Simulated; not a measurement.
## LuBH6 (built on the sites of a database entry of LaAlH6): phonons and vibrational spectra

Symmetry: R-3m, No. 166, trigonal system. Conventional cell: a = 5.817 Å, b = 5.817 Å, c = 5.231 Å, α = 90.00°, β = 90.00°, γ = 120.00°. Nearest to Lu lie 12 H at 2.13 to 2.21 Å and 2 B at 2.62 Å. Nearest to B lie 6 H at 1.41 Å and 2 Lu at 2.62 Å. Nearest to H lie 1 B at 1.41 Å and 7 H at 1.99 to 2.21 Å and 2 Lu at 2.13 to 2.21 Å. Farther neighbours are not listed.

```xyz
8
Lattice="2.9087 1.6793 1.7438 -2.9087 1.6793 1.7438 0.0000 -3.3587 1.7438" Properties=species:S:1:pos:R:3 pbc="T T T"
Lu    0.0000    0.0000    2.6157
B     0.0000    0.0000    0.0000
H     1.9154    1.1059    2.5627
H    -1.9154    1.1059    2.5627
H     0.0000   -2.2118    2.5627
H    -1.9154   -1.1059    2.6687
H     1.9154   -1.1059    2.6687
H     0.0000    2.2118    2.6687
```

* method: DFT PBEsol, scalar-relativistic, plane waves, PAW
* program: unnamed code
* settings of one run: cutoff 420 eV, 10×10×10 k-mesh, 2×2×2 q-mesh, Methfessel-Paxton occupations, smearing width 0.15 eV
* cost: 2 runs, 5.7 min in all on 8 threads of Arm Neoverse V1, shared host (the runs of this entry)
* notes: The structure was built from a prototype and need not be the compound’s stable phase. The program’s warnings: eigensolver not converged, phonon interpolation lacks quadrupole term and vibrations at or below zero. With no gap, or one that is small against the smearing, the frequencies hang on the k mesh and the smearing, most of all near Kohn anomalies. Spin-orbit coupling is left out, which can matter for the heavy elements here. A phonon run warned that its eigensolver left some bands unconverged in a pass. The starting cell was built on a prototype and not taken from a measurement, so the phase need not exist. The q mesh stands for a supercell only 7.6 Å across, so branches between the solved wavevectors are rough. These are harmonic frequencies at zero temperature: anharmonic shifts, linewidths and thermal expansion are left out.
* space group (within 0.01 Å): R-3m
* volume per atom: 6.39 Å³
* electronic character: no gap on this mesh
* highest optical mode at the zone centre (no LO-TO term): 1827 cm⁻¹
* lowest optical zone-centre mode: -56.3 cm⁻¹
* lowest mode on the q mesh (acoustic modes at Γ apart): -56.3 cm⁻¹
* highest frequency on the path or at a solved wavevector: 1840 cm⁻¹
* imaginary modes on the 2×2×2 q mesh: yes

Modes are clearly imaginary (beyond 10i cm⁻¹) at 1 of the 4 irreducible wavevectors, most at Γ (56.3i cm⁻¹), so this structure is not a minimum of the energy. The optical modes at Γ span -56 to 1827 cm⁻¹ (negative means imaginary).

[Logs are printed without paths, hosts, clocks, repeated set-up lines and the standing remarks that a program may print on its own settings, such as how far it seeks lower states.]

[Hosts, paths, dates, database ids (printed as entryN), source tags and the programs' standing remarks are cut or masked in the printed files.]
